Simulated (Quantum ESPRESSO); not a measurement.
# AlNi3: valence-band photoemission, part 5 of 20

Aim: the valence spectrum of AlNi3 from He I to hard X-rays, and which orbitals make each feature.

Quantum ESPRESSO 7.5; DFT, PBE, plane waves, ultrasoft GBRV pseudopotentials, scalar-relativistic (the session's first sound run).

So far. Step 4 (Projected DOS and spectra): At the Fermi level the DOS is 3.47 states/eV a cell, and on the broadened curves Ni 3d holds 87 % of the total there. Step 5 (The base run: bands): Of the bands kept, 8 cross the Fermi level on this path, both spins counted.

### 6. With LDA: self-consistent run

This step: DFT, LDA, plane waves, ultrasoft GBRV pseudopotentials, scalar-relativistic (Quantum ESPRESSO 7.5).

The run is repeated with LDA on the same cell, to see how much the levels hang on the functional.

scf.in reads:

```
&control
  calculation = 'scf'
  prefix = 'pes'
  outdir = './tmp'
  pseudo_dir = './pp'
  tprnfor = .true.
  tstress = .true.
/
&system
  ibrav = 0
  nat = 4
  ntyp = 2
  ecutwfc = 40.0
  ecutrho = 200.0
  occupations = 'smearing'
  nbnd = 42
  smearing = 'fd'
  degauss = 0.00367
  nspin = 2
  starting_magnetization(1) = 0.056
/
&electrons
  conv_thr = 2.4e-08
  mixing_beta = 0.3
  electron_maxstep = 120
/
ATOMIC_SPECIES
Ni 58.6934 ni_lda_v1.4.uspp.F.UPF
Al 26.9815 al_lda_v1.uspp.F.UPF
CELL_PARAMETERS angstrom
 3.523054727 0.000000000 0.000000000
 0.000000000 3.523054727 0.000000000
 0.000000000 0.000000000 3.523054727
ATOMIC_POSITIONS crystal
Ni 0.500000000 0.500000000 0.000000000
Ni 0.500000000 0.000000000 0.500000000
Ni 0.000000000 0.500000000 0.500000000
Al 0.000000000 0.000000000 0.000000000
K_POINTS automatic
10 10 10 0 0 0
```

The run is started by

```bash
OMP_NUM_THREADS=1 mpirun -n 4 pw.x -nk 4 -in scf.in > scf.out
```

What it wrote:

```text
[banner, memory and clock lines left out]
Program PWSCF v.7.5 starts

          URL

     Message from routine setup:
     using ibrav=0 with symmetry is DISCOURAGED, use correct ibrav instead

     G-vector sticks info

     bravais-lattice index     =            0
     lattice parameter (alat)  =       6.6576  a.u.
     unit-cell volume          =     295.0902 (a.u.)^3
     number of atoms/cell      =            4
     number of atomic types    =            2
     number of electrons       =        57.00
     number of Kohn-Sham states=           42
     kinetic-energy cutoff     =      40.0000  Ry
     charge density cutoff     =     200.0000  Ry
     scf convergence threshold =      2.4E-08
     mixing beta               =       0.3000
     number of iterations used =            8  plain     mixing
     Exchange-correlation= SLA  PZ   NOGX NOGC
                           (   1   1   0   0   0   0   0)

     celldm(1)=   6.657609  celldm(2)=   0.000000  celldm(3)=   0.000000
     celldm(4)=   0.000000  celldm(5)=   0.000000  celldm(6)=   0.000000

     crystal axes: (cart. coord. in units of alat)
               a(1) = (   1.000000   0.000000   0.000000 )
               a(2) = (   0.000000   1.000000   0.000000 )
               a(3) = (   0.000000   0.000000   1.000000 )

     reciprocal axes: (cart. coord. in units 2 pi/alat)
               b(1) = (  1.000000  0.000000  0.000000 )
               b(2) = (  0.000000  1.000000  0.000000 )
               b(3) = (  0.000000  0.000000  1.000000 )

     PseudoPot. # 1 for Ni read from file:
     ./pp/ni_lda_v1.4.uspp.F.UPF
     Pseudo is Ultrasoft + core correction, Zval = 18.0
     Generated by new atomic code, or converted to UPF format
     Using radial grid of  865 points,  6 beta functions with:
                l(1) =   0
                l(2) =   0
                l(3) =   1
                l(4) =   1
                l(5) =   2
                l(6) =   2
     Q(r) pseudized with 10 coefficients,  rinner =    0.980   0.980   0.980
                                                       0.980   0.980

     PseudoPot. # 2 for Al read from file:
     ./pp/al_lda_v1.uspp.F.UPF
     Pseudo is Ultrasoft + core correction, Zval =  3.0
     Generated by new atomic code, or converted to UPF format
     Using radial grid of  893 points,  3 beta functions with:
                l(1) =   0
                l(2) =   1
                l(3) =   2
     Q(r) pseudized with  8 coefficients,  rinner =    0.900   0.900   0.900
                                                       0.900   0.900

     atomic species   valence    mass     pseudopotential
     Ni               18.00    58.69340     Ni( 1.00)
     Al                3.00    26.98150     Al( 1.00)

     Starting magnetic structure
     atomic species   magnetization
     Ni              0.056
     Al              0.000

     48 Sym. Ops., with inversion, found

   Cartesian axes

     site n.     atom                  positions (alat units)
         1        Ni     tau(   1) = (   0.5000000   0.5000000   0.0000000  )
         2        Ni     tau(   2) = (   0.5000000   0.0000000   0.5000000  )
         3        Ni     tau(   3) = (   0.0000000   0.5000000   0.5000000  )
         4        Al     tau(   4) = (   0.0000000   0.0000000   0.0000000  )

     number of k points=    56  Fermi-Dirac smearing, width (Ry)=  0.0037
                       cart. coord. in units 2pi/alat
        k(    1) = (   0.0000000   0.0000000   0.0000000), wk =   0.0010000
        k(    2) = (   0.0000000   0.0000000   0.1000000), wk =   0.0060000
        k(    3) = (   0.0000000   0.0000000   0.2000000), wk =   0.0060000
        k(    4) = (   0.0000000   0.0000000   0.3000000), wk =   0.0060000
        k(    5) = (   0.0000000   0.0000000   0.4000000), wk =   0.0060000
        k(    6) = (   0.0000000   0.0000000  -0.5000000), wk =   0.0030000
        k(    7) = (   0.0000000   0.1000000   0.1000000), wk =   0.0120000
        k(    8) = (   0.0000000   0.1000000   0.2000000), wk =   0.0240000
        k(    9) = (   0.0000000   0.1000000   0.3000000), wk =   0.0240000
        k(   10) = (   0.0000000   0.1000000   0.4000000), wk =   0.0240000
        k(   11) = (   0.0000000   0.1000000  -0.5000000), wk =   0.0120000
        k(   12) = (   0.0000000   0.2000000   0.2000000), wk =   0.0120000
        k(   13) = (   0.0000000   0.2000000   0.3000000), wk =   0.0240000
        k(   14) = (   0.0000000   0.2000000   0.4000000), wk =   0.0240000
        k(   15) = (   0.0000000   0.2000000  -0.5000000), wk =   0.0120000
        k(   16) = (   0.0000000   0.3000000   0.3000000), wk =   0.0120000
[...]
k(   49) = (   0.3000000   0.3000000  -0.5000000), wk =   0.0120000
        k(   50) = (   0.3000000   0.4000000   0.4000000), wk =   0.0240000
        k(   51) = (   0.3000000   0.4000000  -0.5000000), wk =   0.0240000
        k(   52) = (   0.3000000  -0.5000000  -0.5000000), wk =   0.0060000
        k(   53) = (   0.4000000   0.4000000   0.4000000), wk =   0.0080000
        k(   54) = (   0.4000000   0.4000000  -0.5000000), wk =   0.0120000
        k(   55) = (   0.4000000  -0.5000000  -0.5000000), wk =   0.0060000
        k(   56) = (  -0.5000000  -0.5000000  -0.5000000), wk =   0.0010000

     Dense  grid:    13997 G-vectors     FFT dimensions: (  30,  30,  30)

     Smooth grid:    10059 G-vectors     FFT dimensions: (  27,  27,  27)

     Check: negative core charge=   -0.000024
     Generating pointlists ...
     new r_m :   0.2917 (alat units)  1.9419 (a.u.) for type    1
     new r_m :   0.2917 (alat units)  1.9419 (a.u.) for type    2

     Initial potential from superposition of free atoms

     starting charge      50.9978, renormalised to      57.0000
     Starting wfcs are   43 randomized atomic wfcs

     per-process dynamical memory:    42.7 Mb

     Self-consistent Calculation

     iteration #  1     ecut=    40.00 Ry     beta= 0.30
     Davidson diagonalization with overlap
     ethr =  1.00E-02,  avg # of iterations =  6.1

     total energy              =   -1000.17644507 Ry
     estimated scf accuracy    <     138.39378707 Ry

     total magnetization       =     0.33 Bohr mag/cell
     absolute magnetization    =     0.37 Bohr mag/cell

     iteration #  2     ecut=    40.00 Ry     beta= 0.30
     Davidson diagonalization with overlap
     ethr =  1.00E-02,  avg # of iterations =  3.0

     total energy              =   -1034.47826519 Ry
     estimated scf accuracy    <      23.01152931 Ry

     total magnetization       =     0.07 Bohr mag/cell
     absolute magnetization    =     0.17 Bohr mag/cell

     iteration #  3     ecut=    40.00 Ry     beta= 0.30
     Davidson diagonalization with overlap
     ethr =  1.00E-02,  avg # of iterations =  2.0

     total energy              =   -1036.68350172 Ry
     estimated scf accuracy    <       1.21956236 Ry

     total magnetization       =     0.54 Bohr mag/cell
     absolute magnetization    =     0.69 Bohr mag/cell

     iteration #  4     ecut=    40.00 Ry     beta= 0.30
     Davidson diagonalization with overlap
     ethr =  2.14E-03,  avg # of iterations =  1.1

     total energy              =   -1036.41246362 Ry
     estimated scf accuracy    <       0.85989198 Ry

     total magnetization       =     0.62 Bohr mag/cell
     absolute magnetization    =     0.79 Bohr mag/cell

     iteration #  5     ecut=    40.00 Ry     beta= 0.30
     Davidson diagonalization with overlap
     ethr =  1.51E-03,  avg # of iterations =  2.1

     total energy              =   -1036.18900172 Ry
     estimated scf accuracy    <       1.22970249 Ry

     total magnetization       =     0.31 Bohr mag/cell
     absolute magnetization    =     0.53 Bohr mag/cell

     iteration #  6     ecut=    40.00 Ry     beta= 0.30
     Davidson diagonalization with overlap
     ethr =  1.51E-03,  avg # of iterations =  1.8

     total energy              =   -1036.37402402 Ry
     estimated scf accuracy    <       0.02151331 Ry

     total magnetization       =     0.79 Bohr mag/cell
     absolute magnetization    =     0.97 Bohr mag/cell

     iteration #  7     ecut=    40.00 Ry     beta= 0.30
     Davidson diagonalization with overlap
     ethr =  3.77E-05,  avg # of iterations =  3.8

     total energy              =   -1036.35949985 Ry
     estimated scf accuracy    <       0.04611575 Ry

     total magnetization       =     0.73 Bohr mag/cell
     absolute magnetization    =     0.90 Bohr mag/cell

     iteration #  8     ecut=    40.00 Ry     beta= 0.30
     Davidson diagonalization with overlap
     ethr =  3.77E-05,  avg # of iterations =  2.2

     total energy              =   -1036.36948591 Ry
     estimated scf accuracy    <       0.01090295 Ry

     total magnetization       =     0.63 Bohr mag/cell
     absolute magnetization    =     0.77 Bohr mag/cell

     iteration #  9     ecut=    40.00 Ry     beta= 0.30
     Davidson diagonalization with overlap
     ethr =  1.91E-05,  avg # of iterations =  1.0

     total energy              =   -1036.36951647 Ry
     estimated scf accuracy    <       0.00204938 Ry

     total magnetization       =     0.65 Bohr mag/cell
     absolute magnetization    =     0.78 Bohr mag/cell

     iteration # 10     ecut=    40.00 Ry     beta= 0.30
     Davidson diagonalization with overlap
     ethr =  3.60E-06,  avg # of iterations =  1.9

     total energy              =   -1036.36974231 Ry
     estimated scf accuracy    <       0.00007970 Ry

     total magnetization       =     0.63 Bohr mag/cell
     absolute magnetization    =     0.75 Bohr mag/cell

     iteration # 11     ecut=    40.00 Ry     beta= 0.30
     Davidson diagonalization with overlap
     ethr =  1.40E-07,  avg # of iterations =  2.3

     total energy              =   -1036.36967548 Ry
     estimated scf accuracy    <       0.00040656 Ry

     total magnetization       =     0.62 Bohr mag/cell
     absolute magnetization    =     0.74 Bohr mag/cell

     iteration # 12     ecut=    40.00 Ry     beta= 0.30
     Davidson diagonalization with overlap
     ethr =  1.40E-07,  avg # of iterations =  2.1

     total energy              =   -1036.36973938 Ry
     estimated scf accuracy    <       0.00001590 Ry

     total magnetization       =     0.60 Bohr mag/cell
     absolute magnetization    =     0.71 Bohr mag/cell

     iteration # 13     ecut=    40.00 Ry     beta= 0.30
     Davidson diagonalization with overlap
     ethr =  2.79E-08,  avg # of iterations =  1.3

     total energy              =   -1036.36974065 Ry
     estimated scf accuracy    <       0.00001025 Ry

     total magnetization       =     0.58 Bohr mag/cell
     absolute magnetization    =     0.69 Bohr mag/cell

     iteration # 14     ecut=    40.00 Ry     beta= 0.30
     Davidson diagonalization with overlap
     ethr =  1.80E-08,  avg # of iterations =  2.2

     total energy              =   -1036.36974508 Ry
     estimated scf accuracy    <       0.00000214 Ry

     total magnetization       =     0.55 Bohr mag/cell
     absolute magnetization    =     0.65 Bohr mag/cell

     iteration # 15     ecut=    40.00 Ry     beta= 0.30
     Davidson diagonalization with overlap
     ethr =  3.76E-09,  avg # of iterations =  2.2

     total energy              =   -1036.36974743 Ry
     estimated scf accuracy    <       0.00000023 Ry

     total magnetization       =     0.52 Bohr mag/cell
     absolute magnetization    =     0.62 Bohr mag/cell

     iteration # 16     ecut=    40.00 Ry     beta= 0.30
     Davidson diagonalization with overlap
     ethr =  3.97E-10,  avg # of iterations =  3.0

     total energy              =   -1036.36975518 Ry
     estimated scf accuracy    <       0.00000025 Ry

     total magnetization       =     0.50 Bohr mag/cell
     absolute magnetization    =     0.58 Bohr mag/cell

     iteration # 17     ecut=    40.00 Ry     beta= 0.30
     Davidson diagonalization with overlap
     ethr =  3.97E-10,  avg # of iterations =  2.7

     Magnetic moment per site  (integrated on atomic sphere of radius R)
     atom   1 (R=0.292)  charge= 16.8114  magn=  0.1837
     atom   2 (R=0.292)  charge= 16.8114  magn=  0.1837
     atom   3 (R=0.292)  charge= 16.8114  magn=  0.1837
     atom   4 (R=0.292)  charge=  1.2936  magn= -0.0096

     End of self-consistent calculation

     Number of k-points >= 100: set verbosity='high' to print the bands.

     the Fermi energy is    15.8086 ev

!    total energy              =   -1036.36975762 Ry
     estimated scf accuracy    <       0.00000001 Ry
     smearing contrib. (-TS)   =      -0.00268423 Ry
     internal energy E=F+TS    =   -1036.36707339 Ry

     The total energy is F=E-TS. E is the sum of the following terms:
     one-electron contribution =    -687.66764560 Ry
     hartree contribution      =     377.47146798 Ry
     xc contribution           =    -109.65107089 Ry
     ewald contribution        =    -616.51982487 Ry

     total magnetization       =     0.51 Bohr mag/cell
     absolute magnetization    =     0.60 Bohr mag/cell

     convergence has been achieved in  17 iterations

     Forces acting on atoms (cartesian axes, Ry/au):

     atom    1 type  1   force =     0.00000000    0.00000000    0.00000000
     atom    2 type  1   force =     0.00000000    0.00000000    0.00000000
     atom    3 type  1   force =     0.00000000    0.00000000    0.00000000
     atom    4 type  2   force =     0.00000000    0.00000000    0.00000000

     Total force =     0.000000     Total SCF correction =     0.000000

     Computing stress (Cartesian axis) and pressure

          total   stress  (Ry/bohr**3)                   (kbar)     P=     -124.35
  -0.00084535   0.00000000   0.00000000         -124.35        0.00        0.00
   0.00000000  -0.00084535   0.00000000            0.00     -124.35        0.00
   0.00000000   0.00000000  -0.00084535            0.00        0.00     -124.35

     XML data file, charge density, pseudopotentials, collected wavefunctions

                                        0.00s GPU  (    1633 calls)
```

Run time: 37 s. Hardware: 4 MPI ranks of Arm Neoverse V2, shared host.

Numbers from this step:

| Quantity | Value |
| --- | --- |
| free energy | -14100.5289 eV |
| Fermi energy | 15.81 eV |
| pressure | -12.43 GPa |
| absolute magnetization | 0.6 μB |
| magnetization | 0.51 μB |
| site moments | 0.1837, 0.1837, 0.1837, -0.0096 μB |

The cell carries a net spin moment of 0.51 μB and an absolute one of 0.60 μB.

[end of part 5 of 20]

[Logs are printed without paths, hosts, clocks, repeated set-up lines and the standing remarks that a program may print on its own settings, such as how far it seeks lower states.]

[Hosts, paths, dates, database ids (printed as entryN), source tags and the programs' standing remarks are cut or masked in the printed files.]

[Maps of the electrostatic potential energy from the unnamed code leave out the sawtooth potential of an applied field or a dipole correction, so their vacuum need not be flat; work functions include it.]

[Peak lists hold at most the 14 tallest peaks of each spectrum; further lines can be left out.]
